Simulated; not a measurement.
BiTeBr (2H monolayer (Janus)), computed twice by G0W0.

The cell holds 3 atoms: 1 Bi, 1 Te and 1 Br. Cell: a = 4.228 Å, b = 4.228 Å, c = 30.900 Å, α = 90.0°, β = 90.0°, γ = 120.0°. Vacuum lies along c.

```
Bi Te Br
1.0
     4.22837    0.00000    0.00000
    -2.11419    3.66188    0.00000
     0.00000    0.00000   30.90000
Bi Te Br
1 1 1
Direct
  0.33333 0.66667 0.50252
  0.66667 0.33333 0.56231
  0.66667 0.33333 0.43769
```

The structure was relaxed with PBE. The runs that relaxed it are not among those shown. Spin-orbit coupling is left out unless a run names it. PAW set soft_2, made with PBE.

The first (start PBE, 6×6×1 mesh, 636 empty bands, screening to 70 eV; 8 threads of Arm Neoverse V2, shared host) gave, on its mesh: starting gap 1.86 eV, G0W0 gap 2.77 eV, mean of 1 + 4πα/V (set by the cell height) 2.37, 4.7 min.

The second gave: starting gap 1.86 eV, G0W0 gap 2.60 eV, mean of 1 + 4πα/V (set by the cell height) 2.43, 16 s.

Q: What was changed in the input? Choose among start, files, mesh, bands and cutoff, frequency model or another key.

Changed: empty bands from 636 to 104 and screening cutoff (eV) from 70.0 to 21.0. The starting gap stayed, which rules out the functional and points to the GW step. Other changes could give like numbers; this is the one that was made.

Limits: not at the basis limit; coarse mesh for a sheet; no spin-orbit coupling.

[Paths, hosts, dates, memory and timing lines, banners, echoed tables and standing remarks are left out of the program output.]

[Logs are printed without paths, hosts, clocks, repeated set-up lines and the standing remarks that a program may print on its own settings, such as how far it seeks lower states.]

[Runs of the session that timed out or met a known fault of the program may be left out.]

[Cells called generated may have been cut or substituted from an entry of the Crystallography Open Database or the Materials Project.]

[Hosts, paths, dates, database ids (printed as entryN), source tags and the programs' standing remarks are cut or masked in the printed files.]
